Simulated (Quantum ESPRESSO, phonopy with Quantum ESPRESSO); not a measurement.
# TlSi (Pm-3m): two roads to the force constants, part 3 of 4

Do displaced supercells give the phonons of TlSi (Pm-3m) that linear response gives?

Quantum ESPRESSO 7.5; DFT LDA, scalar-relativistic, plane waves, JTH PAW pseudopotentials.

So far, highest frequency (cm⁻¹): step 7 (interpolated phonon bands) 132. The relaxed cell has a = 3.506 Å (conventional setting).

The structure was built from a prototype and need not be the compound's stable phase.

## 8. Density of states

Sums over the zone need many more wavevectors than were solved, so the interpolation is sampled on a dense mesh.

The input, matdyn.in:

```
&INPUT
  asr    = 'crystal'
  flfrc  = 'x.fc'
  dos    = .true.
  fldos  = 'x.dos'
  nk1    = 13
  nk2    = 13
  nk3    = 13
  deltaE = 0.3
/
```

The run is started by

```bash
$ matdyn.x -in matdyn.in > matdyn.out
```

Numbers of over 12 decimals in the logs are rounded to 6 here.

Log:

```text
[banner, memory and clock lines left out]
Program MATDYN v.7.5

 mass for atomic type   1 not given; uses mass from file x.fc
 mass for atomic type   2 not given; uses mass from file x.fc
 Norm of the difference between old and new effective charges:    0.000000

 Norm of the difference between old and new force-constants:   3.46833e-05

     Message from routine matdyn:
     Z* not found in file x.fc, TO-LO splitting at q=0 will be absent!

Note: The following floating-point exceptions are signalling: IEEE_UNDERFLOW_FLAG
```

Elapsed: 3.8 s, on 1 thread of Arm Neoverse V1, shared host.

This step gave:

```
share of modes beyond 3i cm⁻¹ on the dense interpolated mesh : 0.1636
```

The phonon density of states has structure finer than the step of the table below, so its rows give means over 5 cm⁻¹, whole bins alone (the curve runs from -43.8 to 132 cm⁻¹). Peaks (cm⁻¹: height): total -40.2: 0.0507, 47.1: 0.0588, 94.8: 0.0828, 98.4: 0.0839, 116.4: 0.128; Si -40.2: 0.0206, 94.8: 0.0755, 98.4: 0.0744, 116.4: 0.0846; Tl -40.2: 0.0302, 36.3: 0.0303, 47.1: 0.0523, 116.4: 0.0431.

Tetrahedra. Phonon density of states against wavenumber; means over each step; values in 1/cm⁻¹/cell:

```tsv
wavenumber (cm⁻¹)	total	Si	Tl
-40	0.0435	0.0176	0.0259
-35	0.0375	0.0148	0.0227
-30	0.0288	0.0109	0.0178
-25	0.0219	0.00804	0.0139
-20	0.0177	0.00624	0.0114
-15	0.0145	0.00508	0.00943
-10	0.0131	0.00448	0.00862
-5	0.0127	0.00414	0.00854
0	0.0115	0.00379	0.00767
5	0.0103	0.00352	0.00682
10	0.0108	0.00356	0.00721
15	0.0134	0.00426	0.00912
20	0.0201	0.00617	0.0139
25	0.0241	0.00683	0.0173
30	0.0290	0.00718	0.0218
35	0.0339	0.00697	0.0269
40	0.0377	0.00570	0.0321
45	0.0518	0.00563	0.0461
50	0.0498	0.00667	0.0431
55	0.0467	0.00629	0.0404
60	0.0375	0.00512	0.0324
65	0.0185	0.00367	0.0148
70	0.00703	0.00247	0.00455
75	0.00171	6.7e-4	0.00104
80	0.0101	0.00590	0.00423
85	0.0178	0.0138	0.00406
90	0.0364	0.0310	0.00538
95	0.0743	0.0668	0.00752
100	0.0732	0.0625	0.0107
105	0.0658	0.0492	0.0165
110	0.0818	0.0567	0.0251
115	0.103	0.0686	0.0340
120	0.0907	0.0608	0.0299
125	0.0389	0.0265	0.0123
```

## 9. Modes with the sum rule

A rigid shift of the crystal must cost nothing, but grids and finite bases break this; the acoustic sum rule is imposed before the matrix is diagonalised again.

The input, dynmat.in:

```
&INPUT
  fildyn = 'x.dyn1'
  asr    = 'simple'
  fileig = 'dynmat.eig'
/
```

The run is started by

```bash
$ dynmat.x -in dynmat.in > dynmat.out
```

Log:

```text
[banner, memory and clock lines left out]
Program DYNMAT v.7.5

     Reading Dynamical Matrix from file x.dyn1
     ...Force constants read
     ...epsilon and Z* not read (not found on file)
     A direction for q was not specified:TO-LO splitting will be absent

     Polarizability (A^3 units)
     multiply by 1.000000 for Clausius-Mossotti correction
         0.000000    0.000000    0.000000
         0.000000    0.000000    0.000000
         0.000000    0.000000    0.000000

     IR activities are in (D/A)^2/amu units

# mode   [cm-1]    [THz]      IR
    1     -0.00   -0.0000    0.0000
    2     -0.00   -0.0000    0.0000
    3      0.00    0.0000    0.0000
    4    132.08    3.9598    0.0000
    5    132.08    3.9598    0.0000
    6    132.08    3.9598    0.0000
```

It took 0.46 s on 1 thread.

Numbers from this step:

```yaml
highest_optical_zone_centre_mode_no_lo_to_term: 132.1 cm⁻¹
lowest_optical_zone_centre_mode: 132.1 cm⁻¹
```

Unit eigenvectors of the mass-weighted matrix after the sum rule; no LO-TO term. Modes at Γ, with each element's share of the kinetic energy:

```tsv
mode	frequency (cm⁻¹)	symmetry	Si %	Tl %
1	0.0	acoustic	12	88
2	0.0	acoustic	12	88
3	0.0	acoustic	12	88
4	132.1	T1u	88	12
5	132.1	T1u	88	12
6	132.1	T1u	88	12
```

Displacements in mode 5 (132.1 cm⁻¹), the largest set to 1:
```
Si1  0.00  0.00  1.00
Tl2  0.00  0.00 -0.14
```

The rule moves no optical mode by more than 0.1 cm⁻¹.

## 10. Sum rules set otherwise (asr crystal)

The rule can be imposed in more than one way; the choices should agree where the raw error is small.

The input, dynmat.in:

```
&INPUT
  fildyn = 'x.dyn1'
  asr    = 'crystal'
  fileig = 'dynmat.eig'
/
```

The run is started by

```bash
$ dynmat.x -in dynmat.in > dynmat.out
```

Log:

```text
[banner, memory and clock lines left out]
Program DYNMAT v.7.5

     Reading Dynamical Matrix from file x.dyn1
     ...Force constants read
     ...epsilon and Z* not read (not found on file)
     Acoustic Sum Rule: || Z*(ASR) - Z*(orig)|| =    0.000000E+00
     Acoustic Sum Rule: ||dyn(ASR) - dyn(orig)||=    9.809925E-05
     A direction for q was not specified:TO-LO splitting will be absent

     Polarizability (A^3 units)
     multiply by 1.000000 for Clausius-Mossotti correction
         0.000000    0.000000    0.000000
         0.000000    0.000000    0.000000
         0.000000    0.000000    0.000000

     IR activities are in (D/A)^2/amu units

# mode   [cm-1]    [THz]      IR
    1     -0.00   -0.0000    0.0000
    2      0.00    0.0000    0.0000
    3      0.00    0.0000    0.0000
    4    132.06    3.9592    0.0000
    5    132.06    3.9592    0.0000
    6    132.06    3.9592    0.0000
```

Run time: 0.46 s. Hardware: 1 thread.

Zone-centre frequencies as printed; negative means imaginary. Modes:

```tsv
mode	frequency (cm⁻¹)
1	0
2	0
3	0
4	132.1
5	132.1
6	132.1
```

Against the first rule no mode moves by more than 0.1 cm⁻¹.

## 11. Sum rules set otherwise: a sum rule for molecules or wires on a crystal

This rule also removes rotations, which suits wires and not a crystal; it is tried to see the harm.

The input, dynmat.in:

```
&INPUT
  fildyn = 'x.dyn1'
  asr    = 'one-dim'
  fileig = 'dynmat.eig'
/
```

The run is started by

```bash
$ dynmat.x -in dynmat.in > dynmat.out
```

Log:

```text
[banner, memory and clock lines left out]
Program DYNMAT v.7.5

     Reading Dynamical Matrix from file x.dyn1
     ...Force constants read
     ...epsilon and Z* not read (not found on file)
asr rotation axis in 1D system=    3
     Acoustic Sum Rule: || Z*(ASR) - Z*(orig)|| =    0.000000E+00
     Acoustic Sum Rule: ||dyn(ASR) - dyn(orig)||=    6.518928E-02
     A direction for q was not specified:TO-LO splitting will be absent

     Polarizability (A^3 units)
     multiply by 1.000000 for Clausius-Mossotti correction
         0.000000    0.000000    0.000000
         0.000000    0.000000    0.000000
         0.000000    0.000000    0.000000

     IR activities are in (D/A)^2/amu units

# mode   [cm-1]    [THz]      IR
    1     -0.00   -0.0000    0.0000
    2     -0.00   -0.0000    0.0000
    3     -0.00   -0.0000    0.0000
    4      0.00    0.0000    0.0000
    5    132.06    3.9592    0.0000
    6    132.06    3.9592    0.0000
```

The job ended after 0.45 s (1 thread).

The program raised no error, yet the settings are not those of a careful run.

The fault: a sum rule for molecules or wires on a crystal; 1 optical mode is projected out to zero frequency, as if it were a rotation.

For a crystal the rule has to be 'simple' or 'crystal'.

Zone-centre frequencies as printed; negative means imaginary. Modes:

```tsv
mode	frequency (cm⁻¹)
1	0
2	0
3	0
4	0
5	132.1
6	132.1
```

## 12. The dispersion under another sum rule (asr no)

The sum rule corrects the force constants themselves, so it can shift branches at any wavevector, low ones most.

The input, matdyn.in:

```
&INPUT
  asr              = 'no'
  flfrc            = 'x.fc'
  flfrq            = 'x.freq'
  flvec            = 'x.modes'
  q_in_band_form   = .true.
  q_in_cryst_coord = .true.
/
8
  0.0000000   0.0000000   0.0000000   8  ! GAMMA
  0.0000000   0.5000000   0.0000000   8  ! X
  0.5000000   0.5000000   0.0000000   8  ! M
  0.0000000   0.0000000   0.0000000   8  ! GAMMA
  0.5000000   0.5000000   0.5000000   8  ! R
  0.0000000   0.5000000   0.0000000   1  ! X
  0.5000000   0.5000000   0.5000000   8  ! R
  0.5000000   0.5000000   0.0000000   1  ! M
```

The run is started by

```bash
$ matdyn.x -in matdyn.in > matdyn.out
```

Log:

```text
[banner, memory and clock lines left out]
Program MATDYN v.7.5

 mass for atomic type   1 not given; uses mass from file x.fc
 mass for atomic type   2 not given; uses mass from file x.fc
     Message from routine matdyn:
     Z* not found in file x.fc, TO-LO splitting at q=0 will be absent!
     Message from routine matdyn:
     Z* not found in file x.fc, TO-LO splitting at q=0 will be absent!

Note: The following floating-point exceptions are signalling: IEEE_UNDERFLOW_FLAG
```

It took 0.46 s on 1 thread.

Read from the output:

```yaml
lowest_frequency_on_the_path: -43.80 cm⁻¹
```

At the labelled points the branches move by no more than 1.6 cm⁻¹.

## 13. Forces on displaced supercells

Forces on all atoms of a supercell with one atom moved give a row of the force constants; symmetry keeps the number of cells small.

phonopy's generate_displacements, with the cell and distance of the script printed below, gave the displaced supercells; each was written as a pw.x input.

The input, disp-001.in:

```
&CONTROL
  calculation = 'scf'
  prefix      = 'x'
  outdir      = './tmp'
  pseudo_dir  = './pseudo'
  tprnfor     = .true.
/
&SYSTEM
  ibrav       = 0
  nat         = 16
  ntyp        = 2
  ecutwfc     = 40.0
  ecutrho     = 200.0
  occupations = 'smearing'
  smearing    = 'mv'
  degauss     = 0.02
/
&ELECTRONS
  conv_thr         = 1.0d-10
  mixing_beta      = 0.7
  electron_maxstep = 100
/
ATOMIC_SPECIES
 Si     28.0850  Si.upf
 Tl    204.3800  Tl.upf
CELL_PARAMETERS angstrom
     7.011409930    0.000000000    0.000000000
     0.000000000    7.011409930    0.000000000
     0.000000000    0.000000000    7.011409930
ATOMIC_POSITIONS crystal
 Si     0.004278740   0.000000000   0.000000000
 Si     0.500000000   0.000000000   0.000000000
 Si     0.000000000   0.500000000   0.000000000
 Si     0.500000000   0.500000000   0.000000000
 Si     0.000000000   0.000000000   0.500000000
 Si     0.500000000   0.000000000   0.500000000
 Si     0.000000000   0.500000000   0.500000000
 Si     0.500000000   0.500000000   0.500000000
 Tl     0.250000000   0.250000000   0.250000000
 Tl     0.750000000   0.250000000   0.250000000
 Tl     0.250000000   0.750000000   0.250000000
 Tl     0.750000000   0.750000000   0.250000000
 Tl     0.250000000   0.250000000   0.750000000
 Tl     0.750000000   0.250000000   0.750000000
 Tl     0.250000000   0.750000000   0.750000000
 Tl     0.750000000   0.750000000   0.750000000
K_POINTS automatic
 5 5 5 0 0 0
```

The run is started by

```bash
$ OMP_NUM_THREADS=1 pw.x -in disp-001.in > disp-001.out
```

Log:

```text
[banners, grids, parts of the stress and lines that vanish by symmetry left out]
[banner, memory and clock lines left out]
Program PWSCF v.7.5

[...]
kinetic-energy cutoff     =      40.0000  Ry
     charge density cutoff     =     200.0000  Ry
     scf convergence threshold =      1.0E-10
[...]
Exchange-correlation= SLA PW NOGX NOGC
                           (   1   4   0   0   0   0   0)
[...]
8 Sym. Ops. (no inversion) found
[...]
number of k points=    18  Marzari-Vanderbilt smearing, width (Ry)=  0.0200
[...]
c_bands:  1 eigenvalues not converged
[...]
c_bands:  1 eigenvalues not converged
[...]
c_bands:  4 eigenvalues not converged
     c_bands:  3 eigenvalues not converged
     c_bands:  4 eigenvalues not converged
[...]
End of self-consistent calculation
[...]
the Fermi energy is     9.7265 ev
!    total energy              =   -6875.91045871 Ry
[...]
convergence has been achieved in  15 iterations
[...]
atom    1 type  1   force =    -0.00103711    0.00000000    0.00000000
     atom    2 type  1   force =    -0.00026368    0.00000000    0.00000000
     atom    3 type  1   force =    -0.00005722    0.00000000    0.00000000
     atom    4 type  1   force =    -0.00014045    0.00000000    0.00000000
     atom    5 type  1   force =    -0.00005722    0.00000000    0.00000000
     atom    6 type  1   force =    -0.00014045    0.00000000    0.00000000
     atom    7 type  1   force =     0.00009521    0.00000000    0.00000000
     atom    8 type  1   force =    -0.00024417    0.00000000    0.00000000
     atom    9 type  2   force =     0.00024445    0.00038908    0.00038908
     atom   10 type  2   force =     0.00021683   -0.00034808   -0.00034808
     atom   11 type  2   force =     0.00024445   -0.00038908    0.00038908
     atom   12 type  2   force =     0.00021683    0.00034808   -0.00034808
     atom   13 type  2   force =     0.00024445    0.00038908   -0.00038908
     atom   14 type  2   force =     0.00021683   -0.00034808    0.00034808
     atom   15 type  2   force =     0.00024445   -0.00038908   -0.00038908
     atom   16 type  2   force =     0.00021683    0.00034808    0.00034808
     Total force =     0.001967     Total SCF correction =     0.000041

     XML data file, charge density, pseudopotentials, collected wavefunctions
```

The job ended after 16 min (1 thread).

## 14. Forces on displaced supercells

disp-002.in, as its differences from disp-001.in of step 13:

```diff
@@ -30,3 +30,3 @@
 ATOMIC_POSITIONS crystal
- Si     0.004278740   0.000000000   0.000000000
+ Si     0.000000000   0.000000000   0.000000000
  Si     0.500000000   0.000000000   0.000000000
@@ -38,3 +38,3 @@
  Si     0.500000000   0.500000000   0.500000000
- Tl     0.250000000   0.250000000   0.250000000
+ Tl     0.254278740   0.250000000   0.250000000
  Tl     0.750000000   0.250000000   0.250000000
```

The run is started by

```bash
$ OMP_NUM_THREADS=1 pw.x -in disp-002.in > disp-002.out
```

Log:

```text
[banners, grids, parts of the stress and lines that vanish by symmetry left out]
[banner, memory and clock lines left out]
Program PWSCF v.7.5

[...]
kinetic-energy cutoff     =      40.0000  Ry
     charge density cutoff     =     200.0000  Ry
     scf convergence threshold =      1.0E-10
[...]
Exchange-correlation= SLA PW NOGX NOGC
                           (   1   4   0   0   0   0   0)
[...]
8 Sym. Ops. (no inversion) found ( 6 have fractional translation)
[...]
number of k points=    18  Marzari-Vanderbilt smearing, width (Ry)=  0.0200
[...]
c_bands:  2 eigenvalues not converged
     c_bands:  1 eigenvalues not converged
[...]
c_bands:  1 eigenvalues not converged
     c_bands:  1 eigenvalues not converged
[...]
c_bands:  4 eigenvalues not converged
     c_bands:  1 eigenvalues not converged
[...]
atom    3 type  1   force =     0.00022278   -0.00035874    0.00035874
     atom    4 type  1   force =     0.00023920    0.00038318   -0.00038318
     atom    5 type  1   force =     0.00022278    0.00035874   -0.00035874
     atom    6 type  1   force =     0.00023920   -0.00038318    0.00038318
     atom    7 type  1   force =     0.00022278   -0.00035874   -0.00035874
     atom    8 type  1   force =     0.00023920    0.00038318    0.00038318
     atom    9 type  2   force =    -0.00352368    0.00000000    0.00000000
     atom   10 type  2   force =     0.00172624    0.00000000    0.00000000
     atom   11 type  2   force =    -0.00010665    0.00000000    0.00000000
     atom   12 type  2   force =    -0.00002478    0.00000000    0.00000000
     atom   13 type  2   force =    -0.00010665    0.00000000    0.00000000
     atom   14 type  2   force =    -0.00002478    0.00000000    0.00000000
     atom   15 type  2   force =    -0.00008791    0.00000000    0.00000000
     atom   16 type  2   force =     0.00030030    0.00000000    0.00000000
     Total force =     0.004260     Total SCF correction =     0.000029

     XML data file, charge density, pseudopotentials, collected wavefunctions


[key lines of the parts left out:]
!    total energy              =   -6875.91038806 Ry
the Fermi energy is     9.7265 ev
convergence has been achieved in  15 iterations
```

Wall time 18 min (1 thread).

(Part 3 of 4 ends here.)

[Host names and launcher messages were left out of these logs when they were recorded.]

[Logs are printed without paths, hosts, clocks, repeated set-up lines and the standing remarks that a program may print on its own settings, such as how far it seeks lower states.]

[Hosts, paths, dates, database ids (printed as entryN), source tags and the programs' standing remarks are cut or masked in the printed files.]
